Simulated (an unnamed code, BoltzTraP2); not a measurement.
**Band extrema and thermoelectric coefficients of KScSe2 (invented, chalcopyrite type)**

Aim: where do the bands of KScSe2 (invented, chalcopyrite type) have their extrema, how heavy are electrons and holes, and what Seebeck coefficient follows?

Program: the unnamed code. Level of theory: DFT PBEsol, scalar-relativistic, plane waves, PAW. Results are calculated unless marked as measured.

## Step 1: The structure

The structure is tetragonal, space group I-42d (No. 122). The conventional cell has a = 7.055 Å, b = 7.055 Å, c = 14.110 Å, α = 90.00°, β = 90.00°, γ = 90.00°. Nearest to K lie 4 Se at 3.05 Å. Sc has 4 Se at 3.05 Å nearest. Se has 2 K at 3.05 Å and 2 Sc at 3.05 Å nearest. Farther neighbours and most contacts between anions are not listed.

## Step 2: A first look on a coarse mesh

A cheap first run: it tells metal from semiconductor and sets the mesh and the occupations of what follows.

input.yaml

```yaml
crystal:
  lattice:
    - [-3.52761, 3.52761, 7.05522]
    - [3.52761, -3.52761, 7.05522]
    - [3.52761, 3.52761, -7.05522]
  atoms:
    - { symbol: K, position: [0.0, 0.0, 0.0] }
    - { symbol: K, position: [0.75, 0.25, 0.5] }
    - { symbol: Sc, position: [0.5, 0.5, 0.0] }
    - { symbol: Sc, position: [0.25, 0.75, 0.5] }
    - { symbol: Se, position: [0.375, 0.875, 0.0] }
    - { symbol: Se, position: [0.875, 0.375, 0.0] }
    - { symbol: Se, position: [0.125, 0.125, 0.5] }
    - { symbol: Se, position: [0.625, 0.625, 0.5] }
kpoints:
  mp_grid: { grid: [4, 4, 4] }
hamiltonian:
  xc: pbesol
scf:
  occupations: { method: gaussian, width: 0.1 }
output:
  forces: true
  stress: true
  eigenvalues: true
```

Run with:

```sh
> dft run input.yaml --threads 4 --pin off --max-ram 9216MiB --backend cpu --events-out ev --progress --plain --runs-dir out
```

Numbers of over 12 decimals in the logs are rounded to 6 here.

Output:

```text
Engine: dft, x86_64-unknown-linux-gnu
Pseudopotentials: kind: paw
Pseudopotential: K, paw, valence charge 9, recommended cutoff 420 eV (normal), K.paw
Pseudopotential: Sc, paw, valence charge 11, recommended cutoff 420 eV (normal), Sc.paw
Pseudopotential: Se, paw, valence charge 16, recommended cutoff 420 eV (normal), Se.paw
Functional definition: PBEsol
  exchange = pbesol_x
  correlation = pbesol_c
Crystal: 8 atoms, lattice volume = 351.182 Å³
Basis set: ecut = 420 eV, 6827 PW (Γ), exchange–correlation on 120×120×120 points (8 copies of the dense FFT grid, shifted against one another)
Bands: 63, of which v1, the nominal top of the filled ones, is band 52 counted from 1 (51 counted from 0)
Symmetry: 8 space group operations
Space group: I-42d (ITA 122), of the structure as read, at distance tolerance 7.1e-5 Å
k-points: 13 of 64 (time reversal used)
Non-local potential: K, projectors of the file, l = 0: 3, l = 1: 2, l = 2: 2
Non-local potential: Sc, projectors of the file, l = 0: 3, l = 1: 2, l = 2: 3, l = 3: 1
Non-local potential: Se, projectors of the file, l = 0: 2, l = 1: 2, l = 2: 3, l = 3: 1
PAW form: soft (Blöchl's): semilocal exchange-correlation on the pseudo side does not see the compensation charge
PAW frozen core: K, regenerated for the run's functional, and the local potential with it (the file was generated under x = pbe(κ = 0.804, μ = 0.219515), c = pbe(β = 0.066725))
PAW frozen core: Sc, regenerated for the run's functional, and the local potential with it (the file was generated under x = pbe(κ = 0.804, μ = 0.219515), c = pbe(β = 0.066725))
PAW frozen core: Se, regenerated for the run's functional, and the local potential with it (the file was generated under x = pbe(κ = 0.804, μ = 0.219515), c = pbe(β = 0.066725))
PAW one-centre angular grid: K, 110 points (default); XC on 64 Gauss nodes
PAW one-centre angular grid: Sc, 590 points (default); XC on 64 Gauss nodes
PAW one-centre angular grid: Se, 590 points (default); XC on 64 Gauss nodes
Initial density: superposition of atomic densities (neutral atoms: chi_scale 0, normalization atom), corrected by the library's trained network
Initial wavefunctions: pseudopotential atomic-orbital guess
Functional: x = pbesol(κ = 0.804, μ = 0.123457), c = pbesol(β = 0.046)
SCF iter   1: F=—  HF=-28957.690826 eV  |F-HF|=—  |Δ(HF+E_count)|=         —  Δρ=2.92e-3  dr2=3.80e-2  ethr=1.77e-3  ⟨swp⟩=6.0  Hψ=3010  notcnv=0
preconditioner: auto → Resta (q_TF=auto, 2.227 Å⁻¹)  ε∞=3.9  [insulator: Δε(μ)=1.542 eV  Ē_g=7.668 eV  σ=0.100 eV  W_gap=1.00  n_scr=68 (ndim 8)  ℏωp=13.1 eV  f_vac=0.268  D(μ)=0.00/eV (n_scr^D=0)  ε∞_Penn≈3.9]
SCF iter   2: F=—  HF=-28957.686236 eV  |F-HF|=—  |Δ(HF+E_count)|=   4.59e-3  Δρ=1.34e-3  dr2=1.28e-2  ethr=3.66e-5  ⟨swp⟩=3.0  Hψ=1723  notcnv=0  defer=32
SCF iter   3: F=—  HF=-28957.689812 eV  |F-HF|=—  |Δ(HF+E_count)|=   3.58e-3  Δρ=1.22e-3  dr2=1.06e-2  ethr=1.23e-5  ⟨swp⟩=2.0  Hψ=930  notcnv=0  defer=32
SCF iter   4: F=—  HF=-28957.689523 eV  |F-HF|=—  |Δ(HF+E_count)|=   2.90e-4  Δρ=4.08e-4  dr2=1.42e-3  ethr=1.01e-5  ⟨swp⟩=2.0  Hψ=911  notcnv=0  defer=32
SCF iter   5: F=—  HF=-28957.690337 eV  |F-HF|=—  |Δ(HF+E_count)|=   8.15e-4  Δρ=1.32e-4  dr2=1.39e-4  ethr=1.36e-6  ⟨swp⟩=2.0  Hψ=930  notcnv=0  defer=32
SCF iter   6: F=—  HF=-28957.690608 eV  |F-HF|=—  |Δ(HF+E_count)|=   2.71e-4  Δρ=5.00e-5  dr2=1.72e-5  ethr=1.34e-7  ⟨swp⟩=2.5  Hψ=1220  notcnv=0  defer=32
SCF iter   7: F=—  HF=-28957.690736 eV  |F-HF|=—  |Δ(HF+E_count)|=   1.28e-4  Δρ=8.74e-6  dr2=4.40e-7  ethr=1.66e-8  ⟨swp⟩=2.0  Hψ=1019  notcnv=0  defer=41
SCF iter   8: F=-28957.690737 eV  HF=-28957.690737 eV  |F-HF|=1.15e-7  |Δ(HF+E_count)|=   1.43e-6  Δρ=2.35e-6  dr2=4.28e-8  ethr=9.62e-11  ⟨swp⟩=9.0  Hψ=3063  notcnv=0
SCF 1 converged in 8 iterations: F = -28957.690737 eV  dr2 = 4.28e-8
  greatest PAW one-centre occupation: 1.000 electrons in one spin orbital (limit 2), on the Se atom at site 6 (counted from 0), in its partial waves of l = 2
SCF converged after 8 iterations
Free energy (F): -28957.690737 eV
Harris-Foulkes:  -28957.690737 eV  (|F-HF|=1.15e-7)
Internal energy: -28957.690737 eV  (E = F + TS)
E sigma→0 (E₀):  -28957.690737 eV
Fermi energy:    2.360804 eV
--- Per-component energies (eV) ---
  E_band       = -2562.802604
  E_kinetic    = 1483.806734
  E_local      = -16137.815685  (includes V_loc(G=0)·N_el)
  E_nonlocal   = -2179.702156
  E_hartree    = 7326.440077
  E_xc         = -877.964398
  E_vxc        = -964.718663  (∫ρ·V_xc dr)
  E_paw        = -10857.338199  (= ΣΔE_a)
  E_vpaw       = 582.745602  (= ΣTr[D̂ρ^β])
  E_aug_tail   = -0.002366  (compensation charges beyond the density's cutoff)
  E_ewald      = -7719.622367
  E_core_change = 4.507622  (= ΣΔE_core)
  E_smearing   = -0.000000  (= −TS)
  E_closure    = 0.000000  (closes the sum)
  Σ components = -28957.690737   (vs F -28957.690737, Δ=0.00e0)
--- Forces (eV/Å), atoms counted from 1 ---
  atom   1  K      0.00000000    -0.00000000    -0.00000000
  atom   2  K      0.00000000     0.00000000    -0.00000000
  atom   3  Sc     0.00000000     0.00000000    -0.00000000
  atom   4  Sc     0.00000000    -0.00000000    -0.00000000
  atom   5  Se    -2.33533106    -0.00000000     0.00000000
  atom   6  Se     2.33533106    -0.00000000    -0.00000000
  atom   7  Se     0.00000000     2.33533106     0.00000000
  atom   8  Se     0.00000000    -2.33533106    -0.00000000
  max |Σ_I F_I| component: 4.44e-16 eV/Å
--- Stress (GPa, compression-positive) ---
       -5.537153      -0.000000       0.000000
        0.000000      -5.537153       0.000000
        0.000000       0.000000      -5.929870
  P = ⅓ Tr σ = -5.6681 GPa (-56.681 kbar)
--- Band table (eV; the first three rows and the last of 13) ---
  k-point 0: bands = [... 48 lower, 1.1160, 1.2753, 1.5871, 1.5871, 3.1137, 3.3194, 3.3604, 3.3604, ... 7 higher]
  k-point 1: bands = [... 48 lower, 1.1226, 1.2938, 1.4638, 1.5496, 3.2012, 3.3081, 3.3483, 3.3749, ... 7 higher]
  k-point 2: bands = [... 48 lower, 1.3192, 1.3192, 1.4849, 1.4849, 3.2559, 3.2559, 3.4852, 3.4852, ... 7 higher]
  k-point 12: bands = [... 48 lower, 1.2579, 1.2579, 1.5990, 1.5990, 3.2651, 3.2651, 3.3626, 3.3626, ... 7 higher]
```

Elapsed: 1.8 s, on 4 threads of AMD EPYC 9R45, shared host; peak memory 0.96 GiB.

The column dr2 measures how far the density is from self-consistency, as an energy; F and HF (Harris–Foulkes) agree once it is small.

This step gave:

```
free energy                         : -28957.6907 eV
pressure                            : -5.668 GPa
energy per atom                     : -3619.7113 eV
volume per atom                     : 43.90 Å³
VBM k                               : -0.5, -0.5, -0.5
CBM k                               : 0, 0, 0
gap on the ground-state mesh        : 1.515 eV
direct gap on the ground-state mesh : 1.527 eV
```

Force by atom:

| atom | x (eV/Å) | y (eV/Å) | z (eV/Å) | size |
| --- | --- | --- | --- | --- |
| K1 | 0.00 | 0.00 | 0.00 | 0.00 |
| K2 | 0.00 | 0.00 | 0.00 | 0.00 |
| Sc3 | 0.00 | 0.00 | 0.00 | 0.00 |
| Sc4 | 0.00 | 0.00 | 0.00 | 0.00 |
| Se5 | -2.34 | 0.00 | 0.00 | 2.34 |
| Se6 | 2.34 | 0.00 | 0.00 | 2.34 |
| Se7 | 0.00 | 2.34 | 0.00 | 2.34 |
| Se8 | 0.00 | -2.34 | 0.00 | 2.34 |

The cell starts stretched (-5.7 GPa), and the mesh shows a gap of 1.51 eV.

## Step 3: Rough relaxation

The start is far from rest, so a rough relaxation on the coarse mesh comes first.

input.yaml, as its differences from that of step 2:

```diff
@@ -24 +24,6 @@
   eigenvalues: true
+relax:
+  adjacent_minimum: "off"
+  f_tol: 0.05
+  max_steps: 80
+  cell: { stress_tol: 0.5 }
```

Output:

```text
[...]
Crystal: 8 atoms, lattice volume = 351.182 Å³
Basis set: ecut = 420 eV, 6827 PW (Γ), exchange–correlation on 120×120×120 points (8 copies of the dense FFT grid, shifted against one another)
Bands: 63, of which v1, the nominal top of the filled ones, is band 52 counted from 1 (51 counted from 0)
Symmetry: 8 space group operations
[...]
k-points: 13 of 64 (time reversal used)
[...]
SCF iter   1: F=—  HF=-28957.690826 eV  |F-HF|=—  |Δ(HF+E_count)|=         —  Δρ=2.92e-3  dr2=3.80e-2  ethr=1.77e-3  ⟨swp⟩=6.0  Hψ=3010  notcnv=0
[...]
SCF iter   8: F=-28957.690737 eV  HF=-28957.690737 eV  |F-HF|=1.15e-7  |Δ(HF+E_count)|=   1.43e-6  Δρ=2.35e-6  dr2=4.27e-8  ethr=9.62e-11  ⟨swp⟩=9.0  Hψ=3062  notcnv=0
SCF 1 converged in 8 iterations: F = -28957.690737 eV  dr2 = 4.27e-8
[...]
relax step   1: F+E_penalty+E_count = -28957.69073720 eV  Δ(F+E_penalty+E_count) = +0.000e0 eV  max|allowed force component| = 2.335e0 eV/Å  Δτ_max = 0.0000 Å  P = -5.668 GPa  Ω = 351.182 Å³  (8 SCF iters, dr2 threshold 1.00e-7 eV, accepted)
Crystal: 8 atoms, lattice volume = 329.337 Å³
Basis set: ecut = 420 eV, 6475 PW (Γ), exchange–correlation on 120×120×120 points (8 copies of the dense FFT grid, shifted against one another)
[...]
iter 1 solved again at ethr=4.29e-4 eV; its pass at ethr=3.10e-3 eV (dr2=4.46e-1 eV) is discarded
[...]
SCF iter   8: F=-28960.061052 eV  HF=-28960.061052 eV  |F-HF|=6.76e-7  |Δ(HF+E_count)|=   7.76e-6  Δρ=7.70e-6  dr2=3.13e-7  ethr=7.69e-10  ⟨swp⟩=4.0  Hψ=3087  notcnv=0
SCF 2 converged in 8 iterations: F = -28960.061052 eV  dr2 = 3.13e-7
relax step   2: F+E_penalty+E_count = -28960.06105234 eV  Δ(F+E_penalty+E_count) = -2.370e0 eV  max|allowed force component| = 1.817e0 eV/Å  Δτ_max = 0.1950 Å  P = -5.209 GPa  Ω = 329.337 Å³  energy of the carried Pulay correction = +6.849e-4 eV  (8 SCF iters, dr2 threshold 8.00e-7 eV, accepted)
Crystal: 8 atoms, lattice volume = 303.040 Å³
Basis set: ecut = 420 eV, 5935 PW (Γ), exchange–correlation on 120×120×120 points (8 copies of the dense FFT grid, shifted against one another)
[...]
SCF iter   8: F=-28961.939421 eV  HF=-28961.939421 eV  |F-HF|=3.40e-7  |Δ(HF+E_count)|=   6.41e-6  Δρ=5.57e-6  dr2=1.57e-7  ethr=7.69e-10  ⟨swp⟩=6.8  Hψ=3200  notcnv=0
SCF 3 converged in 8 iterations: F = -28961.939421 eV  dr2 = 1.57e-7
[...]
relax step   3: F+E_penalty+E_count = -28961.93942138 eV  Δ(F+E_penalty+E_count) = -1.878e0 eV  max|allowed force component| = 1.075e0 eV/Å  Δτ_max = 0.1950 Å  P = -3.455 GPa  Ω = 303.040 Å³  energy of the carried Pulay correction = +1.570e-3 eV  (8 SCF iters, dr2 threshold 8.00e-7 eV, accepted)
[...]
relax step   4: F+E_penalty+E_count = -28962.73829607 eV  Δ(F+E_penalty+E_count) = -7.989e-1 eV  max|allowed force component| = 1.105e-1 eV/Å  Δτ_max = 0.1780 Å  P = +0.079 GPa  Ω = 277.717 Å³  energy of the carried Pulay correction = +2.493e-3 eV  (8 SCF iters, dr2 threshold 8.00e-7 eV, accepted)
[...]
relax step   5: F+E_penalty+E_count = -28962.80876753 eV  Δ(F+E_penalty+E_count) = -7.047e-2 eV  max|allowed force component| = 5.030e-2 eV/Å  Δτ_max = 0.0303 Å  P = +0.405 GPa  Ω = 277.540 Å³  energy of the carried Pulay correction = +2.500e-3 eV  (6 SCF iters, dr2 threshold 8.00e-7 eV, accepted)
[...]
relax step   6: F+E_penalty+E_count = -28962.90574261 eV  Δ(F+E_penalty+E_count) = -9.698e-2 eV  max|allowed force component| = 1.107e-1 eV/Å  Δτ_max = 0.0135 Å  P = +0.054 GPa  Ω = 280.282 Å³  energy of the carried Pulay correction = +2.396e-3 eV  (7 SCF iters, dr2 threshold 8.00e-7 eV, accepted)
[...]
relax step   7: F+E_penalty+E_count = -28962.96914773 eV  Δ(F+E_penalty+E_count) = -6.341e-2 eV  max|allowed force component| = 6.129e-2 eV/Å  Δτ_max = 0.0242 Å  P = -0.209 GPa  Ω = 277.015 Å³  energy of the carried Pulay correction = +2.520e-3 eV  (7 SCF iters, dr2 threshold 7.67e-7 eV, accepted)
[...]
relax step   8: F+E_penalty+E_count = -28963.01615499 eV  Δ(F+E_penalty+E_count) = -4.701e-2 eV  max|allowed force component| = 8.868e-4 eV/Å  Δτ_max = 0.0393 Å  P = -0.150 GPa  Ω = 267.984 Å³  energy of the carried Pulay correction = +2.868e-3 eV  (7 SCF iters, dr2 threshold 2.35e-7 eV, accepted)
[...]
relax step   9: F+E_penalty+E_count = -28963.03784297 eV  Δ(F+E_penalty+E_count) = -2.169e-2 eV  max|allowed force component| = 2.666e-2 eV/Å  Δτ_max = 0.0250 Å  P = -0.118 GPa  Ω = 258.474 Å³  energy of the carried Pulay correction = +3.246e-3 eV  (9 SCF iters, accepted)
Basis set: ecut = 420 eV, 5055 PW (Γ), exchange–correlation on 96×96×96 points (8 copies of the dense FFT grid, shifted against one another)
[...]
SCF iter   6: F=-28963.036674 eV  HF=-28963.036674 eV  |F-HF|=8.35e-8  |Δ(HF+E_count)|=   1.87e-6  Δρ=1.75e-6  dr2=5.66e-9  ethr=7.69e-12  ⟨swp⟩=5.0  Hψ=3008  notcnv=0
SCF 10 converged in 6 iterations: F = -28963.036674 eV  dr2 = 5.66e-9
relax step  10: F+E_penalty+E_count = -28963.03667379 eV  Δ(F+E_penalty+E_count) = +1.169e-3 eV  max|allowed force component| = 2.658e-2 eV/Å  Δτ_max = 0.0000 Å  P = -0.119 GPa  Ω = 258.474 Å³  stress off target by 1.25e-1 GPa  SCF on the basis re-selected at this cell (its energy is not comparable with the rows above)  (6 SCF iters)
basis re-selected at this cell: Δ(F+E_penalty+E_count) = +1.169e-3 eV, ΔP = -0.001 GPa vs the last step (what re-selecting the basis moved, of the pressure what is left beyond the Pulay correction that the steps carried, after the strain that the cell walked since its last selection, with what the two solves' SCF thresholds leave and, on support functions, any second-order correction that the steps lacked; it is no measure of the basis error at this ecutwfc). The dense FFT grid was sized anew with the basis: this SCF ran on 48×48×48 points, the steps before it on 60×60×60, so part of this shift can come from that change (see relax.cell in the input reference). [rest of the remark cut]
SCF converged after 6 iterations
Free energy (F): -28963.036674 eV
[...]
Internal energy: -28963.036674 eV  (E = F + TS)
E sigma→0 (E₀):  -28963.036674 eV
Fermi energy:    5.223581 eV
[...]
--- Forces (eV/Å), atoms counted from 1 ---
  atom   1  K     -0.00000000    -0.00000000     0.00000000
  atom   2  K     -0.00000000     0.00000000     0.00000000
  atom   3  Sc     0.00000000     0.00000000    -0.00000000
  atom   4  Sc     0.00000000    -0.00000000    -0.00000000
  atom   5  Se    -0.02658214     0.00000000     0.00000000
  atom   6  Se     0.02658214     0.00000000     0.00000000
  atom   7  Se     0.00000000     0.02658214    -0.00000000
  atom   8  Se     0.00000000    -0.02658214    -0.00000000
  max |Σ_I F_I| component: 2.45e-17 eV/Å
--- Stress (GPa, compression-positive) ---
       -0.124576      -0.000000       0.000000
       -0.000000      -0.124576       0.000000
       -0.000000       0.000000      -0.108102
  P = ⅓ Tr σ = -0.1191 GPa (-1.191 kbar)
--- Band table (eV; the first three rows and the last of 13) ---
  k-point 0: bands = [... 48 lower, 3.2034, 3.2668, 3.7080, 3.7080, 6.5077, 6.6573, 6.9448, 6.9448, ... 7 higher]
  k-point 1: bands = [... 48 lower, 3.2466, 3.4264, 3.5937, 3.7659, 6.6576, 6.7359, 6.8581, 6.9103, ... 7 higher]
  k-point 2: bands = [... 48 lower, 3.4722, 3.4722, 3.6226, 3.6226, 6.7713, 6.7713, 7.1370, 7.1370, ... 7 higher]
  k-point 12: bands = [... 48 lower, 3.4709, 3.4709, 3.9368, 3.9368, 6.7756, 6.7756, 7.0778, 7.0778, ... 7 higher]
--- Relaxed structure (9 steps of the walk, 9 accepted, 1 SCFs on fresh bases) ---
  F+E_penalty+E_count = -28963.03667379 eV   max|allowed force component| = 2.658e-2 eV/Å   (the final SCF, on the basis selected at the relaxed cell)
  cell:  # Å, volume = 258.4740 Å³
    - [-3.687849, 3.687849, 4.751281]
    - [3.687849, -3.687849, 4.751281]
    - [3.687849, 3.687849, -4.751281]
  atoms:
    - { symbol: K, position: [0, 6.146950328894084e-19, 5.839602812449388e-19] }
    - { symbol: K, position: [0.750000, 0.250000, 0.500000] }
    - { symbol: Sc, position: [0.500000, 0.500000, 5.839602812449394e-19] }
    - { symbol: Sc, position: [0.250000, 0.750000, 0.500000] }
    - { symbol: Se, position: [0.375000, 0.800831, -0.074169] }
    - { symbol: Se, position: [0.875000, 0.449169, 0.074169] }
    - { symbol: Se, position: [0.199169, 0.125000, 0.574169] }
    - { symbol: Se, position: [0.550831, 0.625000, 0.425831] }
```

Elapsed: 22 s, on 4 threads; peak memory 1.1 GiB; 80 s of CPU time.

The steps of the relaxation:

| step | energy less that of the first step (eV) | largest force component (eV/Å) | pressure (GPa) | volume (Å³) |
| --- | --- | --- | --- | --- |
| 1 | 0.0000 | 2.3353 | -5.67 | 351.18 |
| 2 | -2.3703 | 1.8168 | -5.21 | 329.34 |
| 3 | -4.2487 | 1.0754 | -3.45 | 303.04 |
| 4 | -5.0476 | 0.1105 | 0.08 | 277.72 |
| 5 | -5.1180 | 0.0503 | 0.41 | 277.54 |
| 6 | -5.2150 | 0.1107 | 0.05 | 280.28 |
| 7 | -5.2784 | 0.0613 | -0.21 | 277.02 |
| 8 | -5.3254 | 0.0009 | -0.15 | 267.98 |
| 9 | -5.3471 | 0.0267 | -0.12 | 258.47 |
| 10* | -5.3459 | 0.0266 | -0.12 | 258.47 |

Relaxation steps marked * repeat the geometry before them on a plane-wave basis chosen anew for their cell, so energy and pressure can jump there.

Forces are held to the 8 operations that the run works with; a distortion that breaks them can't arise in this run.

| cell as run | before | after | change |
| --- | --- | --- | --- |
| a (Å) | 8.641 | 7.055 | -18.4 % |
| b (Å) | 8.641 | 7.055 | -18.4 % |
| c (Å) | 8.641 | 7.055 | -18.4 % |
| α (°) | 131.81 | 116.97 | -11.3 % |
| β (°) | 131.81 | 116.97 | -11.3 % |
| γ (°) | 70.53 | 95.33 | +35.2 % |
| volume (Å³/atom) | 43.90 | 32.31 | -26.4 % |

The atoms that moved most (Å, as changes of fractional coordinates times the final cell):

| atom | dx | dy | dz | length |
| --- | --- | --- | --- | --- |
| Se8 | 0.000 | -0.547 | 0.000 | 0.547 |
| Se5 | -0.547 | 0.000 | 0.000 | 0.547 |
| Se6 | 0.547 | 0.000 | 0.000 | 0.547 |
| Se7 | 0.000 | 0.547 | 0.000 | 0.547 |

The relaxed structure:

```cif
data_structure
_symmetry_space_group_name_H-M 'P 1'
_symmetry_Int_Tables_number 1
_cell_length_a 7.0551
_cell_length_b 7.0551
_cell_length_c 7.0551
_cell_angle_alpha 116.971
_cell_angle_beta 116.971
_cell_angle_gamma 95.332
_cell_volume 258.47
loop_
_atom_site_label
_atom_site_type_symbol
_atom_site_fract_x
_atom_site_fract_y
_atom_site_fract_z
_atom_site_occupancy
K1 K 0.00000 0.00000 0.00000 1
K2 K 0.75000 0.25000 0.50000 1
Sc3 Sc 0.50000 0.50000 0.00000 1
Sc4 Sc 0.25000 0.75000 0.50000 1
Se5 Se 0.37500 0.80083 0.92583 1
Se6 Se 0.87500 0.44917 0.07417 1
Se7 Se 0.19917 0.12500 0.57417 1
Se8 Se 0.55083 0.62500 0.42583 1
```

This step gave:

| Quantity | Value |
| --- | --- |
| free energy | -28963.0367 eV |
| pressure | -0.1191 GPa |
| energy per atom | -3620.3796 eV |
| volume per atom | 32.31 Å³ |
| gap on the ground-state mesh | 2.571 eV |
| direct gap on the ground-state mesh | 2.800 eV |

The relaxation ends with a largest force component of 0.027 eV/Å and a pressure of -0.12 GPa.

(Part 1 of 3 ends here.)

[Launcher and loader lines and one remark on files are left out of these logs.]

[Logs are printed without paths, hosts, clocks, repeated set-up lines and the standing remarks that a program may print on its own settings, such as how far it seeks lower states.]

[Hosts, paths, dates, database ids (printed as entryN), source tags and the programs' standing remarks are cut or masked in the printed files.]
